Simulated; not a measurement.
# 1T-VClI monolayer in a perpendicular field, part 2 of 4

Aim: how the 1T-VClI monolayer screens a field along its normal, and what the field does to its bands. A positive field points along +c.

Plane-wave DFT, PBEsol-D3(BJ), built-in PAW.

So far. Step 2 (Relaxing the slab): The lattice constant a goes from 3.783 to 3.761 Å.

### Step 3. Single point, field 0

A sawtooth potential applies the field, turning back in the middle of the vacuum. With the dipole correction the typed value is the field outside the slab. The induced dipole is small, so the SCF threshold is tight.

The cell differs from the one that the last finished run ended in (c 37.156 → 20.899 Å).

input.yaml

```yaml
crystal:
  lattice:
    - [3.7611862878, 0.0, 0.0]
    - [-1.8805931439, 3.2572828736, 0.0]
    - [0.0, 0.0, 20.8992730646]
  atoms:
    - { symbol: I, position: [0.6666666667, 0.3333333333, 0.4306369878], spin: -0.03 }
    - { symbol: V, position: [0.0, 0.0, 0.5112408972], spin: 2.42 }
    - { symbol: Cl, position: [0.3333333333, 0.6666666667, 0.5693630122], spin: 0.01 }
magnetization:
  spin_polarized: true
kpoints:
  mp_grid: { grid: [12, 12, 1] }
  band_path:
    path: [[0, 0, 0], [0.5, 0, 0], [0.33333333, 0.33333333, 0], [0, 0, 0]]
    npoints: 16
hamiltonian:
  xc: pbesol
  dispersion: d3bj
scf:
  occupations: { method: fermi_dirac, width: 0.02585 }
  convergence: { dr2_threshold: 1.0e-10 }
efield:
  axis: 3
  dipole_correction: true
  ramp_position: 0.97
  ramp_width: 0.06
  amplitude: 0
output:
  dos: { projected: true, e_range: [-6, 5] }
  bader: true
  write_potential: true
  write_density: true
  volumetric_format: npy
  elf: true
```

The run is started by

```sh
$ dft run input.yaml --threads 4 --pin off --max-ram 6144MiB --backend cpu --events-out ev --progress --plain --runs-dir out
```

Numbers of over 12 decimals in the logs are rounded to 6 here.

What it wrote:

```text
[...]
Crystal: 3 atoms, lattice volume = 256.042 Å³
Basis set: ecut = 420 eV, 5025 PW (Γ)
Bands: 24, of which v1, the nominal top of the filled ones, is band 19 counted from 1 (18 counted from 0)
Symmetry: 6 space group operations
k-points: 19 of 144 (time reversal used)
[...]
Starting moments: Σ|m| = 2.46 μB on 3 of 3 sites
[...]
SCF iter   1: F=—  HF=-11379.797554 eV  |F-HF|=—  |Δ(HF+E_count)|=         —  Δρ=2.26e-2 (↑2.26e-2 ↓7.10e-3)  dr2=1.63e0  dr2_m=4.11e-1  M=3.000 μB ∫|m|=3.127 μB  β_m=1.00  ethr=3.10e-3  p=-0.000 e·Å  D=-1.37e-6 V/Å  ΔV_dip=0.00 eV  dr2_dipole=2.69e-2  V_vac-E_F(+/−)=4.42/4.42 eV  ⟨swp⟩=11.4  Hψ=5770  notcnv=0
[...]
efield: sawtooth ramp at fractional position 0.9700 (set: `efield.ramp_position`, or a place that a band, a saddle search or an elastic batch's reference lends), width 0.0600; the density the first Hamiltonian is built on has a dipole p = -0.000 e·Å; the dipole correction subtracts the counter field D = -1.37e-6 V/Å, which shifts the + side's vacuum level by +0.00 eV against the − side's; the planar-averaged density in the ramp window peaks in size at 8.2e-6 e/Å³
[...]
SCF iter   2: F=—  HF=-11380.447146 eV  |F-HF|=—  |Δ(HF+E_count)|=   6.50e-1  Δρ=6.51e-3 (↑6.51e-3 ↓6.10e-3)  dr2=2.95e-1  dr2_m=9.64e-3  M=3.000 μB ∫|m|=3.137 μB  β_m=1.00  ethr=3.10e-3  p=-0.037 e·Å  D=-2.61e-2 V/Å  ΔV_dip=0.54 eV  dr2_dipole=5.69e-5  V_vac-E_F(+/−)=4.19/3.64 eV  ⟨swp⟩=3.5  Hψ=1885  notcnv=0  defer=36  κ⁻¹=1.0e0(r=1)
density mixer auto → broyden: gapped, with many states about μ (density of states about μ 0.59 of a free-electron gas's, 30 screened modes)
SCF iter   3: F=—  HF=-11380.743388 eV  |F-HF|=—  |Δ(HF+E_count)|=         —  Δρ=4.95e-3 (↑4.95e-3 ↓4.13e-3)  dr2=1.10e-1  dr2_m=1.71e-3  M=3.000 μB ∫|m|=3.101 μB  β_m=1.00  ethr=7.97e-4  p=-0.038 e·Å  D=-2.69e-2 V/Å  ΔV_dip=0.56 eV  dr2_dipole=3.78e-3  V_vac-E_F(+/−)=3.54/2.97 eV  ⟨swp⟩=2.8  Hψ=1298  notcnv=0  defer=36  κ⁻¹=1.0e0(r=1)
[...]
SCF iter  17: F=-11381.056073 eV  HF=-11381.056073 eV  |F-HF|=5.46e-12  |Δ(HF+E_count)|=  7.82e-11  Δρ=3.12e-8 (↑3.12e-8 ↓3.12e-8)  dr2=1.31e-11  dr2_m=6.61e-14  M=3.000 μB ∫|m|=3.140 μB  ethr=1.00e-12  p=-0.035 e·Å  D=-2.47e-2 V/Å  ΔV_dip=0.52 eV  dr2_dipole=5.27e-13  V_vac-E_F(+/−)=4.03/3.51 eV  ⟨swp⟩=6.5  Hψ=3411  notcnv=0
SCF 1 converged in 17 iterations: F = -11381.056073 eV  dr2 = 1.31e-11
[...]
this state was not tested for a lower state beside it, because the mixer in use, unlike msr1, does not test its closes by its own steps (another_mixer; see scf.mixing.algorithm and scf.lower_state_search)
NSCF: frozen V_eff on 49 k-points
efield: sawtooth ramp at fractional position 0.9700 (kept from the solve that this one continues, or follows in the run), width 0.0600; the density the first Hamiltonian is built on has a dipole p = -0.035 e·Å; the dipole correction subtracts the counter field D = -2.47e-2 V/Å, which shifts the + side's vacuum level by +0.52 eV against the − side's; the planar-averaged density in the ramp window peaks in size at 7.8e-6 e/Å³
SCF converged after 17 iterations
Magnetization: 3.0000 μB (20.0000 up, 17.0000 down)
Absolute magnetization: 3.1413 μB (∫|ρ↑−ρ↓|, with the PAW one-centre terms)
[...]
Per-site moments (μB) at R_I (Å): [(-0.026124, 1.133682), (2.422151, 1.026373), (0.00698373, 1.026373)]
Free energy (F): -11381.056073 eV
[...]
Internal energy: -11381.056073 eV  (E = F + TS)
E sigma→0 (E₀):  -11381.056073 eV
Fermi energy:    0.031298 eV
Dipole field:    D = -0.024730 V/Å  (p = -0.034993 e·Å, saw-weighted, corrected)
Work function:   Φ+ = 4.0307 eV   Φ− = 3.5138 eV
Levels:          The Fermi level and band energies are counted from a zero that moves with the ramp; work functions are not
[...]
--- Band table (eV; the first three rows and the last of 38) ---
  k-point 0 ↑: bands = [... 15 lower, -2.4881, -2.4881, -1.2267, -1.2267, -0.8523, 1.1459, 1.1459, 2.1209, ... 1 higher]
  k-point 1 ↑: bands = [... 15 lower, -2.9219, -2.6347, -1.1921, -1.1057, -0.7540, 0.9166, 1.1021, 2.3549, ... 1 higher]
  k-point 2 ↑: bands = [... 15 lower, -3.5938, -2.9362, -1.2342, -0.8872, -0.6068, 0.6314, 1.0233, 2.8948, ... 1 higher]
  k-point 18 ↓: bands = [... 15 lower, -4.6066, -4.0184, 1.6342, 1.6363, 1.7593, 2.1093, 2.6257, 4.6428, ... 1 higher]
--- Bader charges: 3 sites ---
  site symbol  charge [e]  shift [e]    m [muB]
     0      I     -0.4940     0.0001     0.1030
     1      V      1.1801     0.0010     2.7370
     2     Cl     -0.6861     0.0009     0.1599
  estimated error of the sums over rays = 3.2e-4 e
```

The job ended after 22 s (4 threads of Intel Xeon Platinum 8259CL at 2.50GHz (Skylake/Cascade Lake), shared host; peak memory 0.94 GiB).

Numbers from this step:

| Quantity | Value |
| --- | --- |
| gap on the k-mesh | 1.012 eV |
| dipole along the normal | -0.03499 e·Å |
| gap along the path | 1.012 eV |
| step between the vacuum levels | 0.5168 eV |
| ionisation energy, upper face | 4.547 eV |
| electron affinity, upper face | 3.535 eV |
| ionisation energy, lower face | 4.030 eV |
| gap, the smaller of path and mesh | 1.012 eV |

Running mean over a fixed 2.8 Å (it still follows the layers) of the planar mean; the ramp of the sawtooth is left out. Table of electron's electrostatic potential energy less the Fermi level by z:

| z (Å) | electron's electrostatic potential energy less the Fermi level (eV) |
| --- | --- |
| 3.0 | 3.51 |
| 3.5 | 3.51 |
| 4.0 | 3.51 |
| 4.5 | 3.51 |
| 5.0 | 3.51 |
| 5.5 | 3.50 |
| 6.0 | 3.45 |
| 6.5 | 3.23 |
| 7.0 | 2.37 |
| 7.5 | 0.992 |
| 8.0 | -0.411 |
| 8.5 | -1.98 |
| 9.0 | -3.57 |
| 9.5 | -4.98 |
| 10.0 | -5.72 |
| 10.5 | -6.39 |
| 11.0 | -6.54 |
| 11.5 | -5.52 |
| 12.0 | -3.75 |
| 12.5 | -1.77 |
| 13.0 | 0.337 |
| 13.5 | 2.40 |
| 14.0 | 3.66 |
| 14.5 | 3.96 |
| 15.0 | 4.02 |
| 15.5 | 4.03 |
| 16.0 | 4.03 |
| 16.5 | 4.03 |
| 17.0 | 4.03 |
| 17.5 | 4.03 |

The density of states has structure finer than the step of the table below, so its rows give means over 0.25 eV, whole bins alone (the curve runs from -6 to 2.49 eV). Peaks (eV: height): total -5.450: 6.60, -5.150: 7.96, -4.950: 12.2, -0.570: 13.4, 1.090: 6.33, 1.220: 8.42, 2.050: 6.61; up -5.450: 5.02, -5.150: 7.96, -1.180: 4.78, -0.710: 6.26, -0.570: 13.4, 0.620: 5.30, 1.220: 7.48; down -5.310: 3.79, -4.950: 11.9, 1.090: 4.30, 1.640: 4.90, 1.860: 5.34, 2.050: 6.61, 2.190: 5.40.

Density of states against energy, zero at the Fermi level of the run, which the smearing sets inside the gap; means over each step; values in states/eV a cell:

| energy (eV) | total | up | down |
| --- | --- | --- | --- |
| -5.75 | 2.79 | 1.22 | 1.57 |
| -5.50 | 3.91 | 2.51 | 1.40 |
| -5.25 | 4.76 | 2.32 | 2.44 |
| -5.00 | 3.92 | 0.943 | 2.97 |
| -4.75 | 0.919 | 0.556 | 0.363 |
| -4.50 | 1.35 | 0.702 | 0.650 |
| -4.25 | 2.84 | 2.10 | 0.737 |
| -4.00 | 4.49 | 1.93 | 2.56 |
| -3.75 | 3.60 | 1.78 | 1.82 |
| -3.50 | 1.99 | 0.765 | 1.23 |
| -3.25 | 1.17 | 0.480 | 0.688 |
| -3.00 | 0.861 | 0.365 | 0.497 |
| -2.75 | 0.672 | 0.266 | 0.406 |
| -2.50 | 0.335 | 0.0501 | 0.285 |
| -2.25 | 0.00472 | 0 | 0.00472 |
| -2.00 | 0 | 0 | 0 |
| -1.75 | 0 | 0 | 0 |
| -1.50 | 0.713 | 0.713 | 0 |
| -1.25 | 2.87 | 2.87 | 0 |
| -1.00 | 1.12 | 1.12 | 0 |
| -0.75 | 3.74 | 3.74 | 0 |
| -0.50 | 2.91 | 2.91 | 0 |
| -0.25 | 0 | 0 | 0 |
| 0.00 | 0 | 0 | 0 |
| 0.25 | 0 | 0 | 0 |
| 0.50 | 1.79 | 1.62 | 0.176 |
| 0.75 | 3.24 | 2.22 | 1.02 |
| 1.00 | 4.66 | 2.69 | 1.97 |
| 1.25 | 2.76 | 1.71 | 1.06 |
| 1.50 | 1.73 | 0 | 1.73 |
| 1.75 | 3.34 | 0 | 3.34 |
| 2.00 | 4.52 | 0.00232 | 4.51 |
| 2.25 | 3.88 | 0.101 | 3.78 |

Projected DOS per atom over height of the atomic layer and energy from the Fermi level. Layers: I V Cl from below.

Values in states/eV, 22 rows by 3 columns, each cell a mean:
```
0.22 2.95 0.19
0.17 3.40 0.16
0.10 1.71 0.04
0.42 3.09 0.24
0.34 2.70 0.27
0.02 0.19 0.02
0.00 0.00 0.00
0.11 2.22 0.07
0.13 2.39 0.09
0.08 2.12 0.08
0.01 0.35 0.02
0.00 0.00 0.00
0.10 0.01 0.01
0.50 0.09 0.05
0.76 0.15 0.05
1.60 0.26 0.22
3.13 0.39 0.84
1.87 0.32 0.32
0.72 0.14 0.24
1.60 0.39 2.00
0.18 0.48 3.25
0.44 0.26 1.92
```
Columns: height of the atomic layer (Å) from 9 to 11.9 (not evenly spaced); rows upwards: energy from the Fermi level (eV) from -5.96 to 2.41.

Projected DOS per atom, spin up over height of the atomic layer and energy from the Fermi level. Layers: I V Cl from below.

Ten even steps from '0' (0.00 states/eV) to '9' (2.39 states/eV), each cell a mean:
```
000
000
000
170
181
000
000
090
090
080
010
000
000
000
100
200
501
510
100
303
016
003
```
Columns: height of the atomic layer (Å) from 9 to 11.9 (not evenly spaced); rows upwards: energy from the Fermi level (eV) from -5.96 to 2.41.

Projected DOS per atom, spin down over height of the atomic layer and energy from the Fermi level. Layers: I V Cl from below.

Ten even steps from '_' (0.00 states/eV) to '@' (3.40 states/eV), each cell a mean:
```
__%%__
__@@__
__++__
__==__
__::__
______
______
______
______
______
______
______
______
______
..____
::____
++__..
..____
______
::__--
____++
..__::
```
Columns: height of the atomic layer (Å) from 9 to 11.9 (not evenly spaced); rows upwards: energy from the Fermi level (eV) from -5.96 to 2.41.

Deep bands are left out, so band numbers here count from the lowest band kept and differ from the log's. Electronic bands along the path, in eV, zero at the Fermi level of the run, which the smearing sets inside the gap; # counts the bands kept:

| point | up #8 | up #9 | up #10 | up #11 | down #7 | down #8 | down #9 | down #10 |
| --- | --- | --- | --- | --- | --- | --- | --- | --- |
| Γ | -1.26 | -0.88 | 1.11 | 1.11 | 1.11 | 1.11 | 1.47 | 2.34 |
| halfway | -0.76 | -0.57 | 0.58 | 0.96 | 0.84 | 1.66 | 1.79 | 2.07 |
| M | -0.64 | -0.61 | 1.04 | 1.19 | 0.54 | 1.93 | 2.08 | 2.50 |
| halfway | -0.73 | -0.56 | 0.64 | 1.23 | 1.04 | 1.74 | 2.03 | 2.12 |
| K | -0.83 | -0.52 | 0.50 | 1.23 | 1.60 | 1.60 | 1.73 | 2.08 |
| halfway | -0.83 | -0.53 | 0.61 | 0.80 | 1.16 | 1.47 | 1.84 | 1.95 |
| Γ | -1.26 | -0.88 | 1.11 | 1.11 | 1.11 | 1.11 | 1.47 | 2.34 |

Spin density in the ca plane at fractional y = 0.000, with atoms of V within 0.2 Å of it.

Ten even steps from '0' (0.0 e/Å³) to '9' (2.6 e/Å³), each cell a mean:
```
00000000000000000013672000000000000000000000
00000000000000000000220000000000000000000000
00000000000000000000000000000000000000000000
00000000000000000000000000000000000000000000
00000000000000000000000000000000000000000000
00000000000000000000000000000000000000000000
00000000000000000000000000000000000000000000
00000000000000000000110000000000000000000000
00000000000000000001441000000000000000000000
00000000000000000014994100000000000000000000
```
Columns run along c (16.0 Å, from fractional 0.16 to 0.92 of the cell), rows up along a (3.8 Å). Atoms in or near the plane, at fractional coordinates: V at (0.51, 0.00).

ELF in the ca plane at fractional y = 0.000, with atoms of V within 0.2 Å of it. It is the smooth field of the valence electrons, not physical close to the nuclei.

Values, 6 rows by 16 columns, each cell a mean:
```
0.00 0.00 0.00 0.00 0.00 0.01 0.08 0.19 0.49 0.54 0.12 0.02 0.00 0.00 0.00 0.00
0.00 0.00 0.00 0.00 0.01 0.11 0.46 0.57 0.24 0.21 0.38 0.14 0.01 0.00 0.00 0.00
0.00 0.00 0.00 0.00 0.02 0.29 0.70 0.67 0.36 0.37 0.69 0.35 0.03 0.00 0.00 0.00
0.00 0.00 0.00 0.00 0.02 0.25 0.67 0.68 0.33 0.32 0.64 0.30 0.02 0.00 0.00 0.00
0.00 0.00 0.00 0.00 0.00 0.06 0.31 0.44 0.26 0.25 0.24 0.08 0.00 0.00 0.00 0.00
0.00 0.00 0.00 0.00 0.00 0.01 0.04 0.14 0.58 0.63 0.14 0.01 0.00 0.00 0.00 0.00
```
Columns run along c (16.0 Å, from fractional 0.09 to 0.85 of the cell), rows up along a (3.8 Å). Atoms in or near the plane, at fractional coordinates: V at (0.51, 0.00).

Electrostatic potential energy in the ca plane at fractional y = 0.000, with atoms of V within 0.2 Å of it. With pseudopotentials it is smooth inside the atoms' cores, unlike the true potential.

Ten even steps from '0' (-25 eV) to '9' (4 eV), each cell a mean:
```
99999999999999999999972000048999999999999999
99999999999999999999885100278999999999999999
99999999999999999988887655788999999999999999
99999999999999999876678888888999999999999999
99999999999999999875568898888899999999999999
99999999999999999876568888888899999999999999
99999999999999999987778777888999999999999999
99999999999999999998887422578999999999999999
99999999999999999999884000058999999999999999
99999999999999999999972000048999999999999999
```
Columns run along c (16.0 Å, from fractional 0.09 to 0.85 of the cell; values clipped at the 3rd and 97th percentile), rows up along a (3.8 Å). Atoms in or near the plane, at fractional coordinates: V at (0.51, 0.00).

The gap is 1.01 eV, with the valence edge 4.55 eV and the conduction edge 3.54 eV under the upper vacuum level. Spin-orbit coupling, left out in this run, matters for the bands of elements this heavy.

### Step 4. Atoms held, field 0.05 V/Å

Changes to input.yaml since step 3:

```diff
@@ -27,6 +27,4 @@
   ramp_width: 0.06
-  amplitude: 0
+  amplitude: 0.05
 output:
-  dos: { projected: true, e_range: [-6, 5] }
-  bader: true
   write_potential: true
@@ -34,2 +32 @@
   volumetric_format: npy
-  elf: true
```

What it wrote:

```text
[...]
Crystal: 3 atoms, lattice volume = 256.042 Å³
Basis set: ecut = 420 eV, 5025 PW (Γ)
Bands: 24, of which v1, the nominal top of the filled ones, is band 19 counted from 1 (18 counted from 0)
Symmetry: 6 space group operations
k-points: 19 of 144 (time reversal used)
[...]
Starting moments: Σ|m| = 2.46 μB on 3 of 3 sites
[...]
k-point 1 ↑: bands = [... 15 lower, -2.9361, -2.6487, -1.2014, -1.1152, -0.7626, 0.9069, 1.0919, 2.3336, ... 1 higher]
  k-point 2 ↑: bands = [... 15 lower, -3.6073, -2.9506, -1.2433, -0.8968, -0.6159, 0.6220, 1.0132, 2.8580, ... 1 higher]
  k-point 18 ↓: bands = [... 15 lower, -4.6109, -4.0367, 1.6239, 1.6286, 1.7463, 2.1002, 2.6171, 4.6161, ... 1 higher]
[key lines of the parts left out:]
SCF converged after 17 iterations
Magnetization: 3.0000 μB (20.0000 up, 17.0000 down)
Free energy (F): -11381.054718 eV
Fermi energy:    0.021238 eV
Dipole field:    D = -0.013579 V/Å  (p = -0.019214 e·Å, saw-weighted, corrected)
```

Wall time 14 s (4 threads); peak memory 0.93 GiB.

The dipole is -0.0192 e·Å, 0.0158 e·Å from its value without field, and the gap 1.010 eV.

### Step 5. Single point, field -0.05 V/Å

Changes to input.yaml since step 4:

```diff
@@ -27,3 +27,3 @@
   ramp_width: 0.06
-  amplitude: 0.05
+  amplitude: -0.05
 output:
```

What it wrote:

```text
[...]
Crystal: 3 atoms, lattice volume = 256.042 Å³
Basis set: ecut = 420 eV, 5025 PW (Γ)
Bands: 24, of which v1, the nominal top of the filled ones, is band 19 counted from 1 (18 counted from 0)
Symmetry: 6 space group operations
k-points: 19 of 144 (time reversal used)
[...]
Starting moments: Σ|m| = 2.46 μB on 3 of 3 sites
[...]
k-point 1 ↑: bands = [... 15 lower, -2.9079, -2.6209, -1.1830, -1.0964, -0.7456, 0.9261, 1.1121, 2.3694, ... 1 higher]
  k-point 2 ↑: bands = [... 15 lower, -3.5805, -2.9220, -1.2254, -0.8778, -0.5981, 0.6406, 1.0332, 2.9198, ... 1 higher]
  k-point 18 ↓: bands = [... 15 lower, -4.6023, -4.0003, 1.6438, 1.6443, 1.7721, 2.1181, 2.6341, 4.6689, ... 1 higher]
[key lines of the parts left out:]
SCF converged after 17 iterations
Magnetization: 3.0000 μB (20.0000 up, 17.0000 down)
Free energy (F): -11381.058217 eV
Fermi energy:    0.041118 eV
Dipole field:    D = -0.035874 V/Å  (p = -0.050761 e·Å, saw-weighted, corrected)
```

Wall time 14 s (4 threads); peak memory 0.93 GiB; 54 s of CPU time.

The dipole is -0.0508 e·Å, -0.0158 e·Å from its value without field, and the gap 1.013 eV.

### Step 6. Single point, field 0.1 V/Å

Changes to input.yaml since step 5:

```diff
@@ -27,3 +27,3 @@
   ramp_width: 0.06
-  amplitude: -0.05
+  amplitude: 0.1
 output:
```

What it wrote:

```text
[...]
Crystal: 3 atoms, lattice volume = 256.042 Å³
Basis set: ecut = 420 eV, 5025 PW (Γ)
Bands: 24, of which v1, the nominal top of the filled ones, is band 19 counted from 1 (18 counted from 0)
Symmetry: 6 space group operations
k-points: 19 of 144 (time reversal used)
[...]
Starting moments: Σ|m| = 2.46 μB on 3 of 3 sites
[...]
k-point 1 ↑: bands = [... 15 lower, -2.9506, -2.6629, -1.2110, -1.1248, -0.7714, 0.8969, 1.0814, 2.3041, ... 1 higher]
  k-point 2 ↑: bands = [... 15 lower, -3.6210, -2.9652, -1.2527, -0.9066, -0.6251, 0.6123, 1.0029, 2.8074, ... 1 higher]
  k-point 18 ↓: bands = [... 15 lower, -4.6153, -4.0552, 1.6134, 1.6207, 1.7330, 2.0910, 2.6082, 4.5888, ... 1 higher]
[key lines of the parts left out:]
SCF converged after 17 iterations
Magnetization: 3.0000 μB (20.0000 up, 17.0000 down)
Free energy (F): -11381.054152 eV
Fermi energy:    0.010937 eV
Dipole field:    D = -0.002419 V/Å  (p = -0.003423 e·Å, saw-weighted, corrected)
```

The job ended after 14 s (4 threads; peak memory 0.93 GiB; 53 s of CPU time).

The dipole is -0.00342 e·Å, 0.0316 e·Å from its value without field, and the gap 1.008 eV.

### Step 7. Atoms held, field 0.2 V/Å

Changes to input.yaml since step 6:

```diff
@@ -27,3 +27,3 @@
   ramp_width: 0.06
-  amplitude: 0.1
+  amplitude: 0.2
 output:
```

What it wrote:

```text
[...]
Crystal: 3 atoms, lattice volume = 256.042 Å³
Basis set: ecut = 420 eV, 5025 PW (Γ)
Bands: 24, of which v1, the nominal top of the filled ones, is band 19 counted from 1 (18 counted from 0)
Symmetry: 6 space group operations
k-points: 19 of 144 (time reversal used)
[...]
Starting moments: Σ|m| = 2.46 μB on 3 of 3 sites
[...]
k-point 1 ↑: bands = [... 15 lower, -2.9801, -2.6920, -1.2309, -1.1449, -0.7898, 0.8760, 1.0599, 2.2090, ... 1 higher]
  k-point 2 ↑: bands = [... 15 lower, -3.6489, -2.9951, -1.2720, -0.9270, -0.6443, 0.5919, 0.9815, 2.6515, ... 1 higher]
  k-point 18 ↓: bands = [... 15 lower, -4.6244, -4.0928, 1.5916, 1.6040, 1.7056, 2.0717, 2.5895, 4.5322, ... 1 higher]
[key lines of the parts left out:]
SCF converged after 17 iterations
Magnetization: 3.0000 μB (20.0000 up, 17.0000 down)
Free energy (F): -11381.055390 eV
Fermi energy:    -0.010412 eV
Dipole field:    D = 0.019930 V/Å  (p = 0.028201 e·Å, saw-weighted, corrected)
```

It took 14 s on 4 threads; peak memory 0.92 GiB; 54 s of CPU time.

The dipole is 0.0282 e·Å, 0.0632 e·Å from its value without field, and the gap 1.005 eV.

### Step 8. Single point, field 0.3 V/Å

Changes to input.yaml since step 7:

```diff
@@ -27,4 +27,6 @@
   ramp_width: 0.06
-  amplitude: 0.2
+  amplitude: 0.3
 output:
+  dos: { projected: true, e_range: [-6, 5] }
+  bader: true
   write_potential: true
@@ -32 +34,2 @@
   volumetric_format: npy
+  elf: true
```

What it wrote:

```text
[...]
Crystal: 3 atoms, lattice volume = 256.042 Å³
Basis set: ecut = 420 eV, 5025 PW (Γ)
Bands: 24, of which v1, the nominal top of the filled ones, is band 19 counted from 1 (18 counted from 0)
Symmetry: 6 space group operations
k-points: 19 of 144 (time reversal used)
[...]
Starting moments: Σ|m| = 2.46 μB on 3 of 3 sites
[...]
k-point 18 ↓: bands = [... 15 lower, -4.6339, -4.1313, 1.5687, 1.5863, 1.6772, 2.0513, 2.5698, 4.4728, ... 1 higher]
--- Bader charges: 3 sites ---
  site symbol  charge [e]  shift [e]    m [muB]
     0      I     -0.5082     0.0001     0.1069
     1      V      1.1831     0.0010     2.7356
     2     Cl     -0.6749     0.0009     0.1575
  estimated error of the sums over rays = 2.9e-4 e
[key lines of the parts left out:]
SCF converged after 17 iterations
Magnetization: 3.0000 μB (20.0000 up, 17.0000 down)
Free energy (F): -11381.059794 eV
Fermi energy:    -0.032797 eV
Dipole field:    D = 0.042331 V/Å  (p = 0.059897 e·Å, saw-weighted, corrected)
```

The job ended after 23 s (4 threads; peak memory 0.94 GiB).

The dipole is 0.0599 e·Å, 0.0949 e·Å from its value without field, and the gap 1.002 eV.

(Continued in part 3 of 4.)

[Logs are printed without paths, hosts, clocks, repeated set-up lines and the standing remarks that a program may print on its own settings, such as how far it seeks lower states.]

[Hosts, paths, dates, database ids (printed as entryN), source tags and the programs' standing remarks are cut or masked in the printed files.]

[Maps of the electrostatic potential energy from the program leave out the sawtooth potential of an applied field or a dipole correction, so their vacuum need not be flat; planar profiles and work functions include it.]
